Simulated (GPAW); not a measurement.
# MnGa7As8 (GaAs32 Mn2 d4p00): which magnetic order is lowest, part 2 of 2

Aim: find out whether MnGa7As8 (GaAs32 Mn2 d4p00) carries moments, and which collinear order costs least.

GPAW 26.7.0; PBE; plane waves with GPAW's PAW setups, scalar-relativistic.

So far. Step 2 (Start 1: ferro ++): After 33 cycles the largest moment stands at 3.58 μB.

**3. Start 2: antiferro +-**

Another pattern of signs weighs the neighbour shells otherwise.

order2.py reads:

```python
import json
import numpy as np
from ase import Atoms
from ase.parallel import paropen, parprint
from gpaw import GPAW

atoms = Atoms(['Mn', 'As', 'Ga', 'As', 'Ga', 'As', 'Ga', 'As', 'Ga', 'As', 'Ga', 'As', 'Ga', 'As', 'Ga', 'As', 'Ga', 'As', 'Ga', 'As', 'Ga', 'As', 'Ga', 'As', 'Ga', 'As', 'Ga', 'As', 'Ga', 'As', 'Mn', 'As'],
    cell=[[11.306, 0.0, 0.0],
         [0.0, 11.306, 0.0],
         [0.0, 0.0, 5.653]],
    scaled_positions=[[0.0, 0.0, 0.0],
         [0.125, 0.125, 0.25],
         [0.0, 0.25, 0.5],
         [0.125, 0.375, 0.75],
         [0.25, 0.0, 0.5],
         [0.375, 0.125, 0.75],
         [0.25, 0.25, 0.0],
         [0.375, 0.375, 0.25],
         [0.0, 0.5, 0.0],
         [0.125, 0.625, 0.25],
         [0.0, 0.75, 0.5],
         [0.125, 0.875, 0.75],
         [0.25, 0.5, 0.5],
         [0.375, 0.625, 0.75],
         [0.25, 0.75, 0.0],
         [0.375, 0.875, 0.25],
         [0.5, 0.0, 0.0],
         [0.625, 0.125, 0.25],
         [0.5, 0.25, 0.5],
         [0.625, 0.375, 0.75],
         [0.75, 0.0, 0.5],
         [0.875, 0.125, 0.75],
         [0.75, 0.25, 0.0],
         [0.875, 0.375, 0.25],
         [0.5, 0.5, 0.0],
         [0.625, 0.625, 0.25],
         [0.5, 0.75, 0.5],
         [0.625, 0.875, 0.75],
         [0.75, 0.5, 0.5],
         [0.875, 0.625, 0.75],
         [0.75, 0.75, 0.0],
         [0.875, 0.875, 0.25]],
    pbc=True,
    magmoms=[4.5, 0.0, 0.0, 0.0, 0.0, 0.0, 0.0, 0.0, 0.0, 0.0, 0.0, 0.0, 0.0, 0.0, 0.0, 0.0, 0.0, 0.0, 0.0, 0.0, 0.0, 0.0, 0.0, 0.0, 0.0, 0.0, 0.0, 0.0, 0.0, 0.0, -4.5, 0.0])
atoms.calc = GPAW(mode={'name': 'pw', 'ecut': 450},
    xc='PBE',
    kpts={'size': (3, 3, 6), 'gamma': True},
    occupations={'name': 'fermi-dirac', 'width': 0.05},
    convergence={'density': 1e-05, 'energy': 1e-05},
    maxiter=200,
    mixer={'name': 'pulay', 'beta': 0.05, 'nmaxold': 6, 'weight': 50},
    symmetry={'tolerance': 1e-4},
    txt='order2.txt')
e = atoms.get_potential_energy(force_consistent=True)
res = {'free_energy': e, 'energy_sigma0': atoms.get_potential_energy(), 'fermi_energy': atoms.calc.get_fermi_level()}
res['moments'] = atoms.get_magnetic_moments().tolist()
res['total'] = atoms.get_magnetic_moment()
parprint('site moments (muB):', np.round(res['moments'], 3))
parprint(f"total moment: {res['total']:.3f} muB")
parprint(f'free energy: {e:.6f} eV')
atoms.calc.write('order2.gpw')
with paropen('results.json', 'w') as f:
    json.dump(res, f)
```

Started as:

```bash
$ OMP_NUM_THREADS=1 mpirun -n 4 gpaw python order2.py > order2.log
```

Numbers of over 12 decimals in the logs are rounded to 6 here.

What it wrote:

```text
site moments (muB): [ 3.534e+00 -3.200e-02  1.400e-02  1.000e-03  1.400e-02  1.000e-03
  6.000e-03 -0.000e+00 -4.000e-03 -0.000e+00 -0.000e+00 -3.600e-02
  0.000e+00 -1.000e-03  4.000e-03 -0.000e+00 -4.000e-03 -0.000e+00
  0.000e+00 -1.000e-03 -0.000e+00 -3.600e-02  4.000e-03 -0.000e+00
 -6.000e-03  3.200e-02 -1.400e-02  3.600e-02 -1.400e-02  3.600e-02
 -3.534e+00 -0.000e+00]
total moment: -0.000 muB
free energy: -142.543068 eV

--- order2.txt ---
Input parameters:
  mode=PW(ecut=450),
  convergence={'density': 1e-05, 'energy': 1e-05},
  kpts=MonkhorstPack(size=(3, 3, 6), gamma=True),
  maxiter=200,
  mixer=Pulay(name='pulay', nmaxold=6, beta=0.05, weight=50, sigma=0.015, g_ss=None),
  occupations=Occupations(name='fermi-dirac', width=0.05),
  symmetry=Symmetry(tolerance=0.0001),
  xc=XC(name='PBE')

Diagonalizing LCAO Hamiltonian
Converting LCAO to pw mode
        .---------------------------.
       /|                           |
      / |                           |
     /  |  As            As         |
    /   |       As            As    |
   /  Ga|           Ga              |
  /    As         As As         As  |
 *      .--Ga-------------Ga--------.
 |     / As As         As As       /
 | Ga /      Ga  Ga        Mn     /
 |   Ga Ga    As   Ga Ga    As   /
 |  /As            As           /
 | /      Ga            Ga     /
 |/                           /
 Mn------------Ga------------*

Atoms  # Å, Bohr magnetons
|    | symbol |        x |        y |        z |    initial magnetic moments |
|----|--------|----------|----------|----------|-----------------------------|
|  0 |     Mn | 0.000000 | 0.000000 | 0.000000 | ( 0.0000,  0.0000,  4.5000) |
|  1 |     As | 1.413250 | 1.413250 | 1.413250 | ( 0.0000,  0.0000,  0.0000) |
|  2 |     Ga | 0.000000 | 2.826500 | 2.826500 | ( 0.0000,  0.0000,  0.0000) |
|  3 |     As | 1.413250 | 4.239750 | 4.239750 | ( 0.0000,  0.0000,  0.0000) |
|  4 |     Ga | 2.826500 | 0.000000 | 2.826500 | ( 0.0000,  0.0000,  0.0000) |
|  5 |     As | 4.239750 | 1.413250 | 4.239750 | ( 0.0000,  0.0000,  0.0000) |
|  6 |     Ga | 2.826500 | 2.826500 | 0.000000 | ( 0.0000,  0.0000,  0.0000) |
|  7 |     As | 4.239750 | 4.239750 | 1.413250 | ( 0.0000,  0.0000,  0.0000) |
|  8 |     Ga | 0.000000 | 5.653000 | 0.000000 | ( 0.0000,  0.0000,  0.0000) |
|  9 |     As | 1.413250 | 7.066250 | 1.413250 | ( 0.0000,  0.0000,  0.0000) |
| 10 |     Ga | 0.000000 | 8.479500 | 2.826500 | ( 0.0000,  0.0000,  0.0000) |
| 11 |     As | 1.413250 | 9.892750 | 4.239750 | ( 0.0000,  0.0000,  0.0000) |
| 12 |     Ga | 2.826500 | 5.653000 | 2.826500 | ( 0.0000,  0.0000,  0.0000) |
| 13 |     As | 4.239750 | 7.066250 | 4.239750 | ( 0.0000,  0.0000,  0.0000) |
| 14 |     Ga | 2.826500 | 8.479500 | 0.000000 | ( 0.0000,  0.0000,  0.0000) |
| 15 |     As | 4.239750 | 9.892750 | 1.413250 | ( 0.0000,  0.0000,  0.0000) |
| 16 |     Ga | 5.653000 | 0.000000 | 0.000000 | ( 0.0000,  0.0000,  0.0000) |
| 17 |     As | 7.066250 | 1.413250 | 1.413250 | ( 0.0000,  0.0000,  0.0000) |
| 18 |     Ga | 5.653000 | 2.826500 | 2.826500 | ( 0.0000,  0.0000,  0.0000) |
| 19 |     As | 7.066250 | 4.239750 | 4.239750 | ( 0.0000,  0.0000,  0.0000) |
| 20 |     Ga | 8.479500 | 0.000000 | 2.826500 | ( 0.0000,  0.0000,  0.0000) |
| 21 |     As | 9.892750 | 1.413250 | 4.239750 | ( 0.0000,  0.0000,  0.0000) |
| 22 |     Ga | 8.479500 | 2.826500 | 0.000000 | ( 0.0000,  0.0000,  0.0000) |
| 23 |     As | 9.892750 | 4.239750 | 1.413250 | ( 0.0000,  0.0000,  0.0000) |
| 24 |     Ga | 5.653000 | 5.653000 | 0.000000 | ( 0.0000,  0.0000,  0.0000) |
| 25 |     As | 7.066250 | 7.066250 | 1.413250 | ( 0.0000,  0.0000,  0.0000) |
| 26 |     Ga | 5.653000 | 8.479500 | 2.826500 | ( 0.0000,  0.0000,  0.0000) |
| 27 |     As | 7.066250 | 9.892750 | 4.239750 | ( 0.0000,  0.0000,  0.0000) |
| 28 |     Ga | 8.479500 | 5.653000 | 2.826500 | ( 0.0000,  0.0000,  0.0000) |
| 29 |     As | 9.892750 | 7.066250 | 4.239750 | ( 0.0000,  0.0000,  0.0000) |
| 30 |     Mn | 8.479500 | 8.479500 | 0.000000 | ( 0.0000,  0.0000, -4.5000) |
| 31 |     As | 9.892750 | 9.892750 | 1.413250 | ( 0.0000,  0.0000,  0.0000) |

Unit cell  # Å
| periodic |         x |         y |        z |   lengths |    angles |
|----------|-----------|-----------|----------|-----------|-----------|
|      yes | 11.306000 |  0.000000 | 0.000000 | 11.306000 | 90.000000 |
|      yes |  0.000000 | 11.306000 | 0.000000 | 11.306000 | 90.000000 |
|      yes |  0.000000 |  0.000000 | 5.653000 |  5.653000 | 90.000000 |

Number of symmetries: 2

BZ-sampling:
  Number of BZ points: 54
  Number of IBZ points: 20

  Monkhorst-Pack size: [3, 3, 6]
  Monkhorst-Pack shift: [0.0, 0.0, 0.083333]

Plane wave coefficients: 15724
Cutoff: 450.000000 eV

Spin-components: 2 (collinear spins)
Bands:           96
Projectors:      162
Spin-degeneracy: 1
Datatype:        complex128

Parallelization:
  kpt:    4
  domain: 1
  band:   1

Density:
  Valence electrons: 152.0
  Components: 2
  Grid points: [56 56 28]
  Charge: 0.0  # |e|

Potential:
  Grid points: [56 56 28]

[... setups left out ...]
Reference energy: -1787461.155153  # eV

eigensolver:
  PPCG
  Converge bands: occupied
  niter=2

density mixing:
  Pulay-Mixer
  Linear mixing parameters: 0.05
  Old densities: 6
  Fourier metric: weight=50, sigma=0.015

occupation numbers:
  Fermi-Dirac:
    width: 0.0500  # eV

poisson solver:
  ecut: 3600.000000  # eV

xc functional:
  name: PBE with 2 nearest neighbor stencil

convergence criteria:
- Maximum integral of absolute [dens]ity change: 1e-05 electrons / valence electron
- Maximum [total energy] change in last 3 cyles: 1e-05 eV / valence electron
- Maximum integral of absolute [eigenst]ate change: 4e-08 eV^2 / valence electron
maximum number of iterations: 200

SCF iterations
|iter     |      energy | eigst |  dens |  magmom |
|---------|-------------|-------|-------|---------|
|iter:   1|       0s | -143.922367 | -0.02 |       |  +0.0000|
|iter:   2|      23s | -143.356621 | -1.46 | -0.92 |  -0.0000|
|iter:   3|      46s | -142.887355 | -1.92 | -0.96 |  -0.0000|
|iter:   4|      68s | -142.656842 | -1.07 | -1.02 |  +0.0000|
|iter:   5|      92s | -142.568688 | -2.45 | -1.46 |  +0.0000|
|iter:   6|     118s | -142.553766 | -2.91 | -1.48 |  +0.0000|
|iter:   7|     144s | -142.484023 | -2.68 | -1.63 |  +0.0000|
|iter:   8|     171s | -142.504109 | -2.70 | -1.79 |  +0.0000|
|iter:   9|     200s | -142.502532 | -4.14 | -2.30 |  +0.0000|
|iter:  10|     224s | -142.500666 | -3.88 | -2.34 |  +0.0000|
[... 13 iterations left out ...]
|iter:  24|     544s | -142.502573c| -7.30 | -3.95 |  +0.0000|
|iter:  25|     555s | -142.502574c| -8.11c| -3.98 |  +0.0000|
|iter:  26|     578s | -142.502573c| -7.30 | -4.01 |  -0.0000|
|iter:  27|     589s | -142.502573c| -7.78c| -4.48 |  +0.0000|
|iter:  28|     600s | -142.502573c| -8.22c| -4.50 |  +0.0000|
|iter:  29|     611s | -142.502573c| -8.32c| -4.55 |  -0.0000|
|iter:  30|     622s | -142.502573c| -8.31c| -4.70 |  -0.0000|
|iter:  31|     633s | -142.502573c| -8.47c| -4.88 |  -0.0000|
|iter:  32|     646s | -142.502573c| -8.27c| -4.91 |  -0.0000|
|iter:  33|     659s | -142.502572c| -8.59c| -5.03c|  -0.0000|

Converged in 33 steps
Energy contributions relative to reference atoms: (reference = -1787461.155153)

Energy contributions:
  Kinetic:         414.977535
  Coulomb:        -368.310070
  Zero:              0.567952
  External:          0.000000
  Xc:             -189.697494
  Entropy:          -0.080991
  Spinorbit:         0.000000
  ----------------------------
  Free energy:    -142.543068
  Extrapolated:   -142.502572

dipole moment: (-112.155917, -112.155917, -111.976280)  # |e|*Ang

Total magnetic moment: (0.000000, 0.000000, -0.000000)

Local magnetic moments
|        x |        y |         z |
|----------|----------|-----------|
| 0.000000 | 0.000000 |  3.534137 |  # Mn   0
| 0.000000 | 0.000000 | -0.032398 |  # As   1
| 0.000000 | 0.000000 |  0.014068 |  # Ga   2
| 0.000000 | 0.000000 |  0.001154 |  # As   3
| 0.000000 | 0.000000 |  0.014068 |  # Ga   4
| 0.000000 | 0.000000 |  0.001154 |  # As   5
| 0.000000 | 0.000000 |  0.006290 |  # Ga   6
| 0.000000 | 0.000000 | -0.000000 |  # As   7
| 0.000000 | 0.000000 | -0.004100 |  # Ga   8
| 0.000000 | 0.000000 | -0.000000 |  # As   9
| 0.000000 | 0.000000 | -0.000000 |  # Ga  10
| 0.000000 | 0.000000 | -0.036252 |  # As  11
[...]
| 0.000000 | 0.000000 | -0.006290 |  # Ga  24
| 0.000000 | 0.000000 |  0.032398 |  # As  25
| 0.000000 | 0.000000 | -0.014068 |  # Ga  26
| 0.000000 | 0.000000 |  0.036252 |  # As  27
| 0.000000 | 0.000000 | -0.014068 |  # Ga  28
| 0.000000 | 0.000000 |  0.036252 |  # As  29
| 0.000000 | 0.000000 | -3.534137 |  # Mn  30
| 0.000000 | 0.000000 | -0.000000 |  # As  31

Fermi level: 4.796
Eigenvalues  # (at kpt = [0.000, 0.000, 0.000])
| band index |      eig [eV] | occ [0-1] |      eig [eV] | occ [0-1] |
|------------|---------------|-----------|---------------|-----------|
|          0 |       -76.123 |     1.000 |       -76.123 |     1.000 |
|        ... |               |           |               |           |
|         66 |         3.280 |     1.000 |         3.280 |     1.000 |
|         67 |         3.388 |     1.000 |         3.388 |     1.000 |
|         68 |         3.496 |     1.000 |         3.496 |     1.000 |
|         69 |         3.579 |     1.000 |         3.579 |     1.000 |
|         70 |         3.813 |     1.000 |         3.813 |     1.000 |
|         71 |         3.917 |     1.000 |         3.917 |     1.000 |
|         72 |         3.989 |     1.000 |         3.989 |     1.000 |
|         73 |         4.193 |     1.000 |         4.193 |     1.000 |
|         74 |         4.904 |     0.103 |         4.904 |     0.103 |
|         75 |         5.015 |     0.013 |         5.015 |     0.013 |
|         76 |         5.125 |     0.001 |         5.125 |     0.001 |
|         77 |         5.702 |     0.000 |         5.702 |     0.000 |
|         78 |         5.704 |     0.000 |         5.704 |     0.000 |
|         79 |         5.860 |     0.000 |         5.860 |     0.000 |
|         80 |         6.215 |     0.000 |         6.215 |     0.000 |
|         81 |         6.319 |     0.000 |         6.319 |     0.000 |
|        ... |               |           |               |           |
|         95 |         8.171 |     0.000 |         8.171 |     0.000 |

No gap
No difference between direct/indirect transitions
```

It took 12 min on 4 MPI ranks of AMD EPYC 7R43, shared host; peak memory 2.9 GiB.

Spin moment in the augmentation sphere by element, in μB:

| element | atoms | mean | spread (r.m.s.) | least | largest |
| --- | --- | --- | --- | --- | --- |
| Mn | 2 | 0.00 | 3.53 | -3.53 | 3.53 |
| As | 16 | 0.00 | 0.02 | -0.04 | 0.04 |
| Ga | 14 | 0.00 | 0.01 | -0.01 | 0.01 |

The atoms farthest from the mean of their element:

| atom | x, y, z (Å) | spin moment in the augmentation sphere (μB) |
| --- | --- | --- |
| Mn1 | 0.00, 0.00, 0.00 | 3.53 |
| Mn31 | 8.48, 8.48, 0.00 | -3.53 |
| As22 | 9.89, 1.41, 4.24 | -0.04 |
| As28 | 7.07, 9.89, 4.24 | 0.04 |
| As12 | 1.41, 9.89, 4.24 | -0.04 |
| As30 | 9.89, 7.07, 4.24 | 0.04 |
| As26 | 7.07, 7.07, 1.41 | 0.03 |
| As2 | 1.41, 1.41, 1.41 | -0.03 |

Numbers from this step:

| Property | Result |
| --- | --- |
| magnetization | 0 μB |
| final state | antiferromagnetic |

It lies 120 meV a seeded atom over the first start, and its largest moment is 3.53 μB against 3.58 μB.

**4. The states side by side**

These are free energies at a smearing of 0.05 eV, so its entropy term is in the differences. They are divided by the number of seeded atoms, so that cells of unlike size compare.

Orders:

| start | final state | typed order kept | energy over the lowest (meV a seeded atom) | largest site moment (μB) | net moment (μB a primitive cell) | mesh matched | CPU time (s) |
| --- | --- | --- | --- | --- | --- | --- | --- |
| ferro ++ | ferromagnetic | yes | 0 | 3.583 | 8 | yes | 2946 |
| antiferro +- | antiferromagnetic | yes | 120.1 | 3.534 | 0 | yes | 2793 |

**5. Results**

```
lowest state found  : ferromagnetic (typed ferro ++)
largest site moment : 3.58 μB
next state          : antiferromagnetic, 120 meV a seeded atom higher
```

**Reading.** The lowest state found is ferromagnetic, reached from the start ferro ++, with moments up to 3.58 μB. The next state costs 120 meV a seeded atom. This is the lowest of 2 finished starts, no proof of the ground state.

[Logs and program files are shortened in this print: banners, set-up blocks, solver, clock and traceback lines can be left out without a mark of their own.]

[Logs are printed without paths, hosts, clocks, repeated set-up lines and the standing remarks that a program may print on its own settings, such as how far it seeks lower states.]

[Hosts, paths, dates, database ids (printed as entryN), source tags and the programs' standing remarks are cut or masked in the printed files.]

[Where a cell is said to come from a database of computed structures, the database is the Materials Project.]
